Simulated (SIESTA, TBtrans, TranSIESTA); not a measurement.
# Green-function transport: 7 atomic layers of AlP(001), P-terminated, between Al(100) leads (relaxed at zero bias, lead layers held)

Which level of theory is enough for the transmission of 7 atomic layers of AlP(001), P-terminated, between Al(100) leads (relaxed at zero bias, lead layers held)? The current runs along the third cell vector; the first and last atoms are layers of the leads.

Method: PBE, numerical atomic orbitals (DZP), PseudoDojo norm-conserving files converted to PSML; other levels are named step by step, in the first sound run; inputs show where later runs differ, in SIESTA 5.4.2, TranSIESTA 5.4.2 and TBtrans 5.4.2.

## (1) The structure

The cell holds 33 atoms: 29 Al and 4 P. Its edges and angles: a = 4.040 Å, b = 4.040 Å, c = 34.671 Å, α = 90.0°, β = 90.0°, γ = 90.0°. Regions: left electrode layer, 8 atoms (8 Al); scattering region, 17 atoms (13 Al and 4 P); right electrode layer, 8 atoms (8 Al). The structure's axis is c.

## (2) Relaxation with the leads held

Contact distances set the coupling to the leads, so they are relaxed before any transport step; the lead layers are held so that they stay copies of the electrode cell.

Input file RELAX.fdf:

```
SystemLabel RELAX
NumberOfAtoms 33
NumberOfSpecies 2
%block ChemicalSpeciesLabel
  1 13 Al
  2 15 P
%endblock ChemicalSpeciesLabel
LatticeConstant 1.0 Ang
%block LatticeVectors
  4.040000 0.000000 0.000000
  0.000000 4.040000 0.000000
  0.000000 0.000000 34.671035
%endblock LatticeVectors
AtomicCoordinatesFormat Ang
%block AtomicCoordinatesAndAtomicSpecies
  0.000000 0.000000 1.010000 1
  2.020000 2.020000 1.010000 1
  2.020000 0.000000 3.030000 1
  0.000000 2.020000 3.030000 1
  0.000000 0.000000 5.050000 1
  2.020000 2.020000 5.050000 1
  2.020000 0.000000 7.070000 1
  0.000000 2.020000 7.070000 1
  0.000000 0.000000 9.090000 1
  2.020000 2.020000 9.090000 1
  2.020000 0.000000 11.110000 1
  0.000000 2.020000 11.110000 1
  0.000000 0.000000 12.330328 2
  2.020000 0.000000 13.662058 1
  2.020000 2.020000 14.993788 2
  0.000000 2.020000 16.325517 1
  0.000000 0.000000 17.657247 2
  2.020000 0.000000 18.988977 1
  2.020000 2.020000 20.320707 2
  2.020000 0.000000 21.541035 1
  0.000000 2.020000 21.541035 1
  0.000000 0.000000 23.561035 1
  2.020000 2.020000 23.561035 1
  2.020000 0.000000 25.581035 1
  0.000000 2.020000 25.581035 1
  0.000000 0.000000 27.601035 1
  2.020000 2.020000 27.601035 1
  2.020000 0.000000 29.621035 1
  0.000000 2.020000 29.621035 1
  0.000000 0.000000 31.641035 1
  2.020000 2.020000 31.641035 1
  2.020000 0.000000 33.661035 1
  0.000000 2.020000 33.661035 1
%endblock AtomicCoordinatesAndAtomicSpecies
XC.Functional GGA
XC.Authors PBE
PAO.BasisSize DZP
PAO.EnergyShift 0.01 Ry
PAO.SplitNorm 0.15
Mesh.Cutoff 250 Ry
ElectronicTemperature 800 K
Spin non-polarized
MaxSCFIterations 70
SCF.MustConverge true
SCF.DM.Tolerance 0.001
SCF.H.Tolerance 0.01 eV
SCF.Mixer.Method Pulay
SCF.Mixer.Weight 0.05
SCF.Mixer.History 10
WriteMullikenPop 1
%block kgrid.MonkhorstPack
  4 0 0 0.0
  0 4 0 0.0
  0 0 1 0.0
%endblock kgrid.MonkhorstPack
Diag.ParallelOverK true
MD.TypeOfRun Broyden
MD.Steps 16
MD.MaxForceTol 0.08 eV/Ang
MD.MaxDispl 0.15 Ang
Geometry.Must.Converge false
WriteForces true
WriteMDXmol true
%block Geometry.Constraints
  atom [1 -- 8]
  atom [26 -- 33]
%endblock Geometry.Constraints
```

The run is started by

```
> OMP_NUM_THREADS=1 mpirun -n 4 siesta RELAX.fdf > relax.out
```

Output:

```text
[set-up: chosen lines alone; mixer, timer, moment and ruler lines and repeats of a warning are left out throughout]
                           *  WELCOME TO SIESTA  *
reinit: Reading from file RELAX.fdf
reinit: System Label: RELAX
%block PAO.Basis                 # Define Basis set
# WARNING: This information might be incomplete!
Al                    2                    # Species label, number of l-shells
 n=3   0   2                         # n, l, Nzeta
   6.130      4.449
   1.000      1.000
 n=3   1   2 P   1                   # n, l, Nzeta, Polarization, NzetaPol
   7.969      5.883
   1.000      1.000
P                     2                    # Species label, number of l-shells
 n=3   0   2                         # n, l, Nzeta
   4.859      3.414
   1.000      1.000
 n=3   1   2 P   1                   # n, l, Nzeta, Polarization, NzetaPol
   6.081      4.321
   1.000      1.000
%endblock PAO.Basis
siesta: System type = bulk
initatomlists: Number of atoms, orbitals, and projectors:     33   429   594
redata: Spin configuration                          = none
redata: Mesh Cutoff                                 =   250.0000 Ry
redata: Max. number of SCF Iter                     =       70
Total number of electrons:   107.000000
siesta: k-grid: Number of k-points = 11
  [ 1 -- 8 ]
  [ 26 -- 33 ]
                        Begin Broyden opt. move =      0
Attempting to read DM from file... Failed...
InitMesh: MESH = 40 x 40 x 360 = 576000
InitMesh: Mesh cutoff (required, used) =   250.000   270.931 Ry
[...]
iscf     Eharris(eV)        E_KS(eV)     FreeEng(eV)     dDmax    Ef(eV) dHmax(eV)
   scf:    1    -2426.990677    -2557.180886    -2557.366419  1.794211 -4.590914 29.584808
   scf:    2    -1376.368797    -2231.952505    -2232.202663  0.151040 -4.337961121.453588
   scf:    3    -2520.519126    -2577.443624    -2577.634199  0.134691 -4.489320 10.523895
   scf:    4    -2580.738865    -2579.810549    -2580.005853  0.007440 -4.465326  2.570712
   scf:    5    -2579.686619    -2579.980821    -2580.181750  0.010073 -4.444051  2.594209
   scf:    6    -2579.631356    -2579.998749    -2580.197564  0.007230 -4.458799  2.126431
   scf:    7    -2580.045821    -2580.137019    -2580.339918  0.010631 -4.448429  1.341100
   scf:    8    -2579.910086    -2580.049164    -2580.254010  0.005262 -4.444297  2.431596
   scf:    9    -2579.423150    -2580.027570    -2580.229409  0.011707 -4.462648  2.653871
   scf:   10    -2580.134104    -2580.192938    -2580.397264  0.006755 -4.452566  0.415330
   scf:   11    -2580.197338    -2580.195421    -2580.399901  0.003007 -4.452763  0.416761
   scf:   12    -2580.202512    -2580.199660    -2580.404015  0.001138 -4.453786  0.193358
[... 147 or more further cycles, with the geometry moves between them ...]
   scf:    5    -1011.979991    -2441.259937    -2441.469278  0.315883 -4.409585 78.937499
   scf:    6    -2042.568208    -2477.630967    -2477.798683  0.161134 -4.623879 64.867794
   scf:    7    -2330.606399    -2540.362217    -2540.554416  0.104304 -4.425025 40.218005
   scf:    8    -2584.671358    -2565.334115    -2565.520578  0.018983 -4.450307 25.281140
   scf:    9    -2555.316965    -2578.111816    -2578.281476  0.037170 -4.528379 12.150955
   scf:   10    -2579.708228    -2581.696732    -2581.874498  0.015493 -4.501214  2.784822
   scf:   11    -2581.724405    -2581.712215    -2581.889836  0.001144 -4.503043  2.694897
   scf:   12    -2581.084686    -2581.431890    -2581.610474  0.002392 -4.500518  4.256196
   scf:   13    -2581.873518    -2581.890808    -2582.067364  0.004490 -4.509326  0.135829
   scf:   14    -2581.891491    -2581.891305    -2582.067978  0.000779 -4.509356  0.049902
   scf:   15    -2581.891304    -2581.891327    -2582.068015  0.000263 -4.509367  0.062640
   scf:   16    -2581.891356    -2581.891387    -2582.068133  0.000397 -4.509373  0.009945
SCF Convergence by DM+H criterion
max |DM_out - DM_in|         :     0.0003970829
max |H_out - H_in|      (eV) :     0.0099454104
SCF cycle converged after 16 iterations
[...]
siesta: E_KS(eV) =            -2581.8914
[...]
Max    0.058054    constrained
[...]
outcoor: Relaxed atomic coordinates (Ang):
[...]
siesta: Final energy (eV):
siesta:  Band Struct. =   -1003.989026
siesta:       Kinetic =     951.198818
siesta:       Hartree =     150.976868
siesta:         Edftu =       0.000000
siesta:       Eso     =       0.000000
siesta:    Ext. field =       0.000000
siesta:         Exch. =    -933.132743
siesta:         Corr. =    -148.468817
siesta:     Bulk bias =       0.000000
siesta:   Exch.-corr. =   -1081.601560
siesta:  Ion-electron =   -1154.116106
siesta:       Ion-ion =   -1448.349408
siesta:       Ekinion =       0.000000
siesta: D3 dispersion =       0.000000
siesta:         Total =   -2581.891387
siesta:         Fermi =      -4.509373
[...]
WARNING: BASIS_ENTHALPY and BASIS_HARRIS_ENTHALPY files are deprecated. They will be removed in future releases.
[...]
Job completed
Job completed
```

Run time: 14 min. Hardware: 4 MPI ranks of Arm Neoverse V2, shared host; peak memory 1.7 GiB.

Relaxation path:

```tsv
step	energy less that of the first step (eV)
1	0.0000
2	-0.7390
3	-1.4918
4	-1.5420
5	-1.6320
6	-1.6340
7	-1.6551
8	-1.6125
9	-1.6703
10	-1.6545
```

The atoms that moved most (Å):

```tsv
atom	dx	dy	dz	length
Al20	0.000	0.000	0.346	0.346
Al11	0.000	0.000	-0.319	0.319
Al23	0.000	0.000	0.245	0.245
Al21	0.000	0.000	0.212	0.212
Al12	0.000	0.000	-0.190	0.190
Al9	0.000	0.000	-0.186	0.186
P13	0.000	0.000	0.120	0.120
Al14	0.000	0.000	0.116	0.116
```

The relaxed structure:

```xyz
33
Lattice="4.0400 0.0000 0.0000 0.0000 4.0400 0.0000 0.0000 0.0000 34.6710" Properties=species:S:1:pos:R:3 pbc="T T T"
Al    0.0000    0.0000    1.0100
Al    2.0200    2.0200    1.0100
Al    2.0200    0.0000    3.0300
Al    0.0000    2.0200    3.0300
Al    0.0000    0.0000    5.0500
Al    2.0200    2.0200    5.0500
Al    2.0200    0.0000    7.0700
Al    0.0000    2.0200    7.0700
Al    0.0000    0.0000    8.9042
Al    2.0200    2.0200    9.0234
Al    2.0200    0.0000   10.7914
Al    0.0000    2.0200   10.9198
P     0.0000    0.0000   12.4505
Al    2.0200    0.0000   13.7784
P     2.0200    2.0200   15.0482
Al    0.0000    2.0200   16.3264
P     0.0000    0.0000   17.6070
Al    2.0200    0.0000   18.8828
P     2.0200    2.0200   20.2213
Al    2.0200    0.0000   21.8868
Al    0.0000    2.0200   21.7535
Al    0.0000    0.0000   23.6730
Al    2.0200    2.0200   23.8056
Al    2.0200    0.0000   25.6719
Al    0.0000    2.0200   25.6856
Al    0.0000    0.0000   27.6010
Al    2.0200    2.0200   27.6010
Al    2.0200    0.0000   29.6210
Al    0.0000    2.0200   29.6210
Al    0.0000    0.0000   31.6410
Al    2.0200    2.0200   31.6410
Al    2.0200    0.0000   33.6610
Al    0.0000    2.0200   33.6610
```

This step gave:

* free energy: -2582.0681 eV
* Fermi energy: -4.509 eV
* orbitals: 429
* largest force component on a free atom: 0.05805 eV/Å
* geometry steps: 11

The path lists 10 of the run's 11 geometries; the energy of the last one is missing from the table. From the first geometry to the last the energy changes by -1.69 eV.

## (3) Bulk run of the lead

This step: PBE, numerical atomic orbitals (DZP), PseudoDojo norm-conserving files converted to PSML; periodic bulk run (SIESTA 5.4.2).

System of this step: principal layer of the lead. It takes space group Fm-3m (No. 225, cubic). Conventional cell: a = 4.040 Å, b = 4.040 Å, c = 4.040 Å, α = 90.00°, β = 90.00°, γ = 90.00°. Al has 12 Al at 2.86 Å nearest.

The half-infinite leads enter through self-energies, which come from the Hamiltonian of one bulk principal layer. This run also gives the lead's Fermi level, to which the junction is matched.

Input file ELEC.fdf:

```
SystemLabel ELEC
NumberOfAtoms 8
NumberOfSpecies 2
%block ChemicalSpeciesLabel
  1 13 Al
  2 15 P
%endblock ChemicalSpeciesLabel
LatticeConstant 1.0 Ang
%block LatticeVectors
  4.040000 0.000000 0.000000
  0.000000 4.040000 0.000000
  0.000000 0.000000 8.080000
%endblock LatticeVectors
AtomicCoordinatesFormat Ang
%block AtomicCoordinatesAndAtomicSpecies
  0.000000 0.000000 1.010000 1
  2.020000 2.020000 1.010000 1
  2.020000 0.000000 3.030000 1
  0.000000 2.020000 3.030000 1
  0.000000 0.000000 5.050000 1
  2.020000 2.020000 5.050000 1
  2.020000 0.000000 7.070000 1
  0.000000 2.020000 7.070000 1
%endblock AtomicCoordinatesAndAtomicSpecies
XC.Functional GGA
XC.Authors PBE
PAO.BasisSize DZP
PAO.EnergyShift 0.01 Ry
PAO.SplitNorm 0.15
Mesh.Cutoff 250 Ry
ElectronicTemperature 300 K
Spin non-polarized
MaxSCFIterations 200
SCF.MustConverge true
SCF.DM.Tolerance 0.0001
SCF.H.Tolerance 0.001 eV
SCF.Mixer.Method Pulay
SCF.Mixer.Weight 0.05
SCF.Mixer.History 10
WriteMullikenPop 1
%block kgrid.MonkhorstPack
  6 0 0 0.0
  0 6 0 0.0
  0 0 12 0.0
%endblock kgrid.MonkhorstPack
Diag.ParallelOverK true
TS.HS.Save true
TS.DE.Save true
```

The run is started by

```
> OMP_NUM_THREADS=1 mpirun -n 4 siesta ELEC.fdf > dzp.lead.out
```

Output:

```text
[set-up: chosen lines alone; mixer, timer, moment and ruler lines and repeats of a warning are left out throughout]
                           *  WELCOME TO SIESTA  *
reinit: Reading from file ELEC.fdf
reinit: System Label: ELEC
%block PAO.Basis                 # Define Basis set
# WARNING: This information might be incomplete!
Al                    2                    # Species label, number of l-shells
 n=3   0   2                         # n, l, Nzeta
   6.130      4.449
   1.000      1.000
 n=3   1   2 P   1                   # n, l, Nzeta, Polarization, NzetaPol
   7.969      5.883
   1.000      1.000
P                     2                    # Species label, number of l-shells
 n=3   0   2                         # n, l, Nzeta
   4.859      3.414
   1.000      1.000
 n=3   1   2 P   1                   # n, l, Nzeta, Polarization, NzetaPol
   6.081      4.321
   1.000      1.000
%endblock PAO.Basis
siesta: System type = bulk
initatomlists: Number of atoms, orbitals, and projectors:      8   104   144
redata: Spin configuration                          = none
redata: Mesh Cutoff                                 =   250.0000 Ry
redata: Max. number of SCF Iter                     =      200
Total number of electrons:    24.000000
siesta: k-grid: Number of k-points = 240
Attempting to read DM from file... Failed...
InitMesh: MESH = 40 x 40 x 80 = 128000
InitMesh: Mesh cutoff (required, used) =   250.000   270.931 Ry
[...]
iscf     Eharris(eV)        E_KS(eV)     FreeEng(eV)     dDmax    Ef(eV) dHmax(eV)
   scf:    1     -481.147453     -503.927967     -503.934784  1.649032 -4.636095  0.067310
   scf:    2     -503.929776     -503.928872     -503.935675  0.001825 -4.638046  0.063763
   scf:    3     -503.944680     -503.936961     -503.943513  0.031350 -4.674438  0.000718
   scf:    4     -503.936961     -503.936961     -503.943513  0.000088 -4.674454  0.000393
SCF Convergence by DM+H criterion
max |DM_out - DM_in|         :     0.0000877021
max |H_out - H_in|      (eV) :     0.0003925627
SCF cycle converged after 4 iterations
[...]
siesta: E_KS(eV) =             -503.9370
[...]
Max    0.000000    constrained
[...]
siesta: Final energy (eV):
siesta:  Band Struct. =    -218.886643
siesta:       Kinetic =     184.733382
siesta:       Hartree =       0.758934
siesta:         Edftu =       0.000000
siesta:       Eso     =       0.000000
siesta:    Ext. field =       0.000000
siesta:         Exch. =    -201.165648
siesta:         Corr. =     -34.619771
siesta:     Bulk bias =       0.000000
siesta:   Exch.-corr. =    -235.785420
siesta:  Ion-electron =    -168.999287
siesta:       Ion-ion =    -284.644571
siesta:       Ekinion =       0.000000
siesta: D3 dispersion =       0.000000
siesta:         Total =    -503.936961
siesta:         Fermi =      -4.674454
[...]
WARNING: BASIS_ENTHALPY and BASIS_HARRIS_ENTHALPY files are deprecated. They will be removed in future releases.
[...]
Mulliken Atomic Populations:
Atom #   charge [q] valence [e]  Species
     1     0.000000    3.000000  Al
     2     0.000000    3.000000  Al
     3     0.000000    3.000000  Al
     4    -0.000000    3.000000  Al
     5     0.000000    3.000000  Al
     6    -0.000000    3.000000  Al
     7    -0.000000    3.000000  Al
     8    -0.000000    3.000000  Al
--------------------
 Total     0.000000
[...]
Job completed
Job completed
```

Elapsed: 13 s, on 4 MPI ranks; peak memory 0.82 GiB.

Numbers from this step:

* free energy: -503.9435 eV
* Fermi energy: -4.674 eV
* orbitals: 104
* largest coupling past the next principal layer: 0 eV

SIESTA lists orbital radii in bohr. The longest on the lead's atoms, 7.97 bohr, is 4.22 Å, so two such orbitals overlap up to 8.43 Å; the nearest atoms of layers two apart are 10.30 Å apart. The projectors of the pseudopotentials let the Hamiltonian reach a little farther than the overlap.

The open system couples each principal layer to its neighbours alone. The stored Hamiltonian has no element past the next layer.

[end of part 1 of 4]

[Logs are printed without paths, hosts, clocks, repeated set-up lines and the standing remarks that a program may print on its own settings, such as how far it seeks lower states.]

[Hosts, paths, dates, database ids (printed as entryN), source tags and the programs' standing remarks are cut or masked in the printed files.]

[The hand estimate by Mott's formula is printed only where it lies within 25 % of the full integral.]
